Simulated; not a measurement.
## BeAlGeH (built on the sites of a database entry of CaGaGeH): a soft mode frozen in

Which phase does BeAlGeH (built on the sites of a database entry of CaGaGeH) fall into along its unstable mode, and how much energy does it gain?

Main program and level: unnamed code; DFT PBEsol, scalar-relativistic, plane waves, PAW.

Most raw output is cut from this account.

The structure was built from a prototype and need not be the compound's stable phase.

## (1) The structure

It takes space group P3m1 (No. 156, trigonal). The conventional cell has a = 2.795 Å, b = 2.795 Å, c = 6.831 Å, α = 90.00°, β = 90.00°, γ = 120.00°. Be has 3 H at 1.66 Å and 3 Ge at 2.60 Å nearest. Nearest to Al lie 1 H at 1.93 Å. Ge has 3 Be at 2.60 Å and 6 Ge at 2.80 Å nearest. Nearest to H lie 3 Be at 1.66 Å and 1 Al at 1.93 Å. Farther neighbours are not listed.

## (2) Response at finite wavevector

The cell comes from relaxations at this level that are not shown. Stability and thermal properties need the whole zone. Linear response on a 3×3×2 q mesh gives force constants as far as a supercell of that size would.

File input.yaml:

```yaml
crystal:
  lattice:
    - [2.7952054524, 2.3524e-06, 0.0]
    - [-1.3976047635, 2.4207177544, 0.0]
    - [0.0, 0.0, 6.8306594727]
  atoms:
    - { symbol: Be, position: [0.3333333333, 0.6666666667, 0.0044530811] }
    - { symbol: Al, position: [0.0, 0.0, 0.6644662451] }
    - { symbol: Ge, position: [0.6666666667, 0.3333333333, 0.3026019361] }
    - { symbol: H, position: [0.0, 0.0, 0.9472787377] }
kpoints:
  mp_grid: { grid: [18, 18, 8] }
hamiltonian:
  xc: pbesol
scf:
  occupations: { method: methfessel_paxton, width: 0.2 }
output:
  eigenvalues: true
phonons:
  method: dfpt
  qmesh: [3, 3, 2]
  temperatures: { t_max: 1000, t_step: 50 }
  qpath:
    path:
      - [[0.0, 0.0, 0.0], [0.5, 0.0, 0.0], [0.33333333, 0.33333333, 0.0], [0.0, 0.0, 0.0], [0.0, 0.0, 0.5], [0.5, 0.0, 0.5], [0.33333333, 0.33333333, 0.5], [0.0, 0.0, 0.5]]
      - [[0.5, 0.0, 0.5], [0.5, 0.0, 0.0]]
      - [[0.33333333, 0.33333333, 0.5], [0.33333333, 0.33333333, 0.0]]
    npoints: 10
```

Launch:

```console
> dft run input.yaml --threads 4 --pin off --max-ram 7168MiB --backend cpu --events-out ev --progress --plain --runs-dir out
```

The job ended after 18 min (4 threads of Arm Neoverse V2, shared host; peak memory 4 GiB).

Numbers from this step:

```
volume per atom                                         : 11.55 Å³
gap on the k-mesh                                       : 0 eV
sum-rule residual before enforcement                    : 8.50e-5 eV/Å²
lowest frequency on the path                            : -206.8 cm⁻¹
point group                                             : 3m
highest frequency on the path or at a solved wavevector : 1021 cm⁻¹
highest optical mode at the zone centre (no LO-TO term) : 911.2 cm⁻¹
lowest optical zone-centre mode                         : 54.86 cm⁻¹
lowest mode on the q mesh (acoustic modes at Γ apart)   : -206.8 cm⁻¹
```

Frequencies (cm⁻¹) solved at each irreducible wavevector; negative means imaginary. Frequencies by wavevector, by row:

```
q in reciprocal lattice units  star  mode 1  mode 2  mode 3  mode 4  mode 10  mode 11  mode 12
                        0 0 0     1       0       0       0    54.9    854.4    854.4    911.2
                     0 0 -0.5     1   -57.2   -57.2    53.7    53.7    870.9    870.9     1021
                   0 0.3333 0     6   -71.4    69.9    81.8    91.5    813.2    850.4    954.1
                0 0.3333 -0.5     6   -59.5    27.4    87.9   102.7    725.7    856.9    994.7
              0.3333 0.3333 0     2  -152.9    80.2   108.4   155.2    779.5    881.9    964.2
           0.3333 0.3333 -0.5     2  -206.8      93    98.1   149.2    702.9    848.7    992.8
```

Interpolated from a 3×3×2 q mesh, rough between the solved points. Phonon branches along the path, in cm⁻¹:

```
    point  branch 1  branch 2  branch 3  branch 4  branch 9  branch 10  branch 11  branch 12
        Γ         0         0         0        55       289        854        854        911
  halfway       -42        56        83        94       301        824        850        942
        M       -92        55        85       111       336        806        852        965
  halfway      -132        76       109       111       330        790        869        965
        K      -153        80       108       155       344        780        882        964
  halfway       -66        67        83        96       308        814        854        948
        Γ         0         0         0        55       289        854        854        911
  halfway       -42       -42        55        55       289        863        863        968
        A       -57       -57        54        54       291        871        871       1021
  halfway       -67        19        92       106       289        768        859       1002
        L       -18        28        71        86       335        690        858        990
  halfway      -175        76       101       115       327        698        852        991
        H      -207        93        98       149       346        703        849        993
  halfway       -81       -51        84       112       293        753        853        999
        A       -57       -57        54        54       291        871        871       1021
jump to L       -18        28        71        86       335        690        858        990
  halfway       -63        47        86       100       335        749        855        977
        M       -92        55        85       111       336        806        852        965
jump to H      -207        93        98       149       346        703        849        993
  halfway      -180        90       101       153       345        742        865        979
        K      -153        80       108       155       344        780        882        964
```

Symmetry leaves 6 wavevectors to solve. The lowest mode among them, the acoustic zeros apart, lies at q = (0.333, 0.333, -0.5) and is imaginary, 206.8i cm⁻¹, so the energy falls along it.

## (3) The mode frozen in, largest atomic shift 0 Å

The mode followed lies at q = (0.333, 0.333, 0) with frequency 152.9i cm⁻¹, one of the unstable modes though not the softest. At small amplitude the distorted cell has space group no. 157 by a symmetry search on the positions. The undistorted cell that holds it gives the zero of energy on the same k mesh.

System of this step: BeAlGeH (built on the sites of a database entry of CaGaGeH). Symmetry: P3m1, No. 156, trigonal system. The conventional cell has a = 2.795 Å, b = 2.795 Å, c = 6.831 Å, α = 90.00°, β = 90.00°, γ = 120.00°. Be has 3 H at 1.66 Å and 3 Ge at 2.60 Å nearest. Al has 1 H at 1.93 Å nearest. Ge has 3 Be at 2.60 Å and 6 Ge at 2.80 Å nearest. Nearest to H lie 3 Be at 1.66 Å and 1 Al at 1.93 Å. Farther neighbours are not listed.

File input.yaml:

```yaml
crystal:
  lattice:
    - [4.1928061414, 2.4207224592, 0.0]
    - [-4.0745e-06, 4.8414378612, 0.0]
    - [0.0, 0.0, 6.8306594727]
  atoms:
    - { symbol: Be, position: [0.0, 0.3333333333, 0.0044530811] }
    - { symbol: Be, position: [0.3333333333, 0.6666666667, 0.0044530811] }
    - { symbol: Be, position: [0.6666666667, 0.0, 0.0044530811] }
    - { symbol: Al, position: [0.3333333333, 0.3333333333, 0.6644662451] }
    - { symbol: Al, position: [0.6666666667, 0.6666666667, 0.6644662451] }
    - { symbol: Al, position: [0.0, 1.0, 0.6644662451] }
    - { symbol: Ge, position: [0.3333333333, 1.0, 0.3026019361] }
    - { symbol: Ge, position: [0.6666666667, 0.3333333333, 0.3026019361] }
    - { symbol: Ge, position: [0.0, 0.6666666667, 0.3026019361] }
    - { symbol: H, position: [1.0, 0.0, 0.9472787377] }
    - { symbol: H, position: [0.3333333333, 0.3333333333, 0.9472787377] }
    - { symbol: H, position: [0.6666666667, 0.6666666667, 0.9472787377] }
kpoints:
  mp_grid: { grid: [9, 9, 6] }
hamiltonian:
  xc: pbesol
scf:
  occupations: { method: methfessel_paxton, width: 0.2 }
output:
  forces: true
  stress: true
  eigenvalues: true
```

It took 7.5 s on 4 threads; peak memory 0.59 GiB.

Numbers from this step:

```
pressure                         : -0.1101 GPa
energy from the undistorted cell : 0 meV/atom
```

The run ends at a pressure of -0.11 GPa, with forces up to 0.077 eV/Å.

## (4) The mode frozen in, largest atomic shift 0.22 Å

The atoms are moved along the unstable eigenvector, the largest shift by 0.22 Å, with the cell fixed.

File input.yaml:

```yaml
crystal:
  lattice:
    - [4.1928061414, 2.4207224592, 0.0]
    - [-4.0745e-06, 4.8414378612, 0.0]
    - [0.0, 0.0, 6.8306594727]
  atoms:
    - { symbol: Be, position: [-0.0454413667, 0.3333351019, 0.0044531539] }
    - { symbol: Be, position: [0.3787747817, 0.6212260233, 0.0044529357] }
    - { symbol: Be, position: [0.666666585, 0.0454405233, 0.0044531539] }
    - { symbol: Al, position: [0.3315889353, 0.333333311, 0.6644662573] }
    - { symbol: Al, position: [0.6666667508, 0.6684110338, 0.6644662573] }
    - { symbol: Al, position: [0.0017443773, 0.9982555918, 0.6644662208] }
    - { symbol: Ge, position: [0.3333333355, 1.0000000315, 0.3018467075] }
    - { symbol: Ge, position: [0.666666696, 0.333333304, 0.3041124881] }
    - { symbol: Ge, position: [-3.15e-08, 0.6666666645, 0.3018466674] }
    - { symbol: H, position: [1.0273640121, -0.0273644969, 0.9472786515] }
    - { symbol: H, position: [0.3059693632, 0.3333333522, 0.9472787808] }
    - { symbol: H, position: [0.6666676173, 0.694030152, 0.9472787807] }
kpoints:
  mp_grid: { grid: [9, 9, 6] }
hamiltonian:
  xc: pbesol
scf:
  occupations: { method: methfessel_paxton, width: 0.2 }
output:
  forces: true
  stress: true
  eigenvalues: true
```

Wall time 8.4 s (4 threads); peak memory 0.59 GiB; 33 s of CPU time.

This step gave:

| Quantity | Value |
| --- | --- |
| pressure | 0.2094 GPa |
| energy from the undistorted cell | -1.325 meV/atom |

The energy, extrapolated to zero smearing, is -1.32 meV/atom against the undistorted cell.

The run ends at a pressure of 0.21 GPa, with forces up to 0.15 eV/Å.

## (5) Energy along the mode, all amplitudes (two of the runs are shown above)

An imaginary frequency means negative curvature, so the energy should fall and then rise again as anharmonic terms take over.

This step gave:

| Item | Value |
| --- | --- |
| depth at the lowest point sampled | 1.325 meV/atom |
| largest atomic shift at that point | 0.22 Å |

Table of energy from the parent by largest shift of an atom, one sign:

```
largest shift of an atom, one sign (Å)  energy from the parent (meV/atom)
                                 0.000                                  0
                                 0.040                             -0.112
                                 0.080                             -0.412
                                 0.140                              -1.02
                                 0.220                              -1.32
                                 0.320                               2.93
                                 0.450                               32.3
```

Displacement at unit largest shift by atom:

```
atom  x (Å)  y (Å)  z (Å)  size
 Be1  -0.87  -0.50   0.00  1.00
 Be2   0.87  -0.50   0.00  1.00
 Be3   0.00   1.00   0.00  1.00
 Al4  -0.03  -0.02   0.00  0.04
 Al5   0.00   0.04   0.00  0.04
 Al6   0.03  -0.02   0.00  0.04
 Ge7   0.00   0.00  -0.02  0.02
 Ge8   0.00   0.00   0.05  0.05
 Ge9   0.00   0.00  -0.02  0.02
 H10   0.52  -0.30   0.00  0.60
 H11  -0.52  -0.30   0.00  0.60
 H12   0.00   0.60   0.00  0.60
```

The lowest of the steps tried is at 0.22 Å, 1.32 meV/atom below the parent; the bottom of the well need not coincide with a step.

## (6) Relaxation from the frozen mode

Starting from the lowest point found, all atoms and the cell are let go, so that strain and other modes of the same symmetry can join in.

input.yaml: that of step 4 with these lines changed.

```diff
@@ -28 +28,6 @@
   eigenvalues: true
+relax:
+  adjacent_minimum: "off"
+  f_tol: 0.002
+  max_steps: 120
+  cell: { stress_tol: 0.03 }
```

Wall time 59 s (4 threads); peak memory 0.65 GiB; 3.8 min of CPU time.

Step by step:

```
step  energy less that of the first step (eV)  largest force component (eV/Å)  pressure (GPa)  volume (Å³)
   1                                   0.0000                          0.1500            0.21       138.66
   2                                  -0.0155                          0.0884           -0.15       139.70
   3                                  -0.0180                          0.0450           -0.02       139.36
   4                                  -0.0194                          0.0273            0.02       139.42
   5                                  -0.0198                          0.0134           -0.11       139.53
   6                                  -0.0200                          0.0016            0.01       139.34
  7*                                  -0.0203                          0.0015            0.02       139.34
```

Relaxation steps marked * repeat the geometry before them on a plane-wave basis chosen anew for their cell, so energy and pressure can jump there.

The run keeps the 6 symmetry operations that it works with, so distortions that break them were not tested.

```
conventional cell, symmetrised  before  after  change
                         a (Å)   4.841  4.832  -0.2 %
                         b (Å)   4.841  4.832  -0.2 %
                         c (Å)   6.831  6.889  +0.9 %
              volume (Å³/atom)   11.55  11.61  +0.5 %
```

The atoms that moved most (Å, as changes of fractional coordinates times the final cell):

```
atom      dx      dy      dz  length
 Be3   0.000   0.013  -0.026   0.029
 Be1  -0.011  -0.007  -0.026   0.029
 Be2   0.011  -0.007  -0.026   0.029
 H10  -0.025   0.014   0.005   0.029
 H11   0.025   0.014   0.005   0.029
 H12   0.000  -0.028   0.005   0.029
 Ge8   0.000   0.000   0.022   0.022
 Al6   0.008  -0.004   0.014   0.017
```

The relaxed structure:

```xyz
12
Lattice="4.1851 2.4163 0.0000 0.0000 4.8325 0.0000 0.0000 0.0000 6.8895" Properties=species:S:1:pos:R:3 pbc="T T T"
Be   -0.2017    1.4944    0.0049
Be    1.5967    3.9106    0.0049
Be    2.7900    1.8437    0.0049
Al    1.3802    2.4077    4.5922
Al    2.7900    4.8497    4.5922
Al    0.0149    4.8239    4.5922
Ge    1.3950    5.6379    2.0775
Ge    2.7900    3.2217    2.1177
Ge    0.0000    3.2217    2.0775
H     4.2750    2.3643    6.5315
H     1.3051    2.3643    6.5315
H     2.7900    4.9363    6.5315
```

Numbers from this step:

```yaml
pressure: 0.01536 GPa
volume_per_atom: 11.61 Å³
```

The distorted start has space group P31m; the relaxation ends in P31m.

## (7) Results

- unstable mode of the parent: q = (0.333, 0.333, 0), 153i cm⁻¹
- depth at the lowest point sampled: 1.32 meV/atom
- largest atomic shift at that point: 0.22 Å
- space group reached (within 0.01 Å): P31m
- energy gained over the parent (first relaxation, on the mesh of the frozen mode): 3.07 meV/atom
- volume per atom, phase reached: 11.6 Å³

In words: Along this mode the structure falls into P31m, 3.07 meV/atom below the parent. At the parent's cell the well is 1.325 meV/atom deep on the steps tried, with its lowest point at a shift of 0.22 Å. Relaxing atoms and cell changes the gain by +1.75 meV/atom against the lowest step (energies at zero smearing). The modes of the phase reached were not computed on this path. Each path keeps the symmetry of its pattern, so a lower phase may lie along a pattern not tried. The q mesh stands for a supercell only 8.4 Å across, so branches between the solved wavevectors are rough. With no gap, or one that is small against the smearing, the frequencies hang on the k mesh and the smearing, most of all near Kohn anomalies. A phonon run warned that its eigensolver left some bands unconverged in a pass. The starting cell was built on a prototype and not taken from a measurement, so the phase need not exist.

[Logs are printed without paths, hosts, clocks, repeated set-up lines and the standing remarks that a program may print on its own settings, such as how far it seeks lower states.]

[Hosts, paths, dates, database ids (printed as entryN), source tags and the programs' standing remarks are cut or masked in the printed files.]
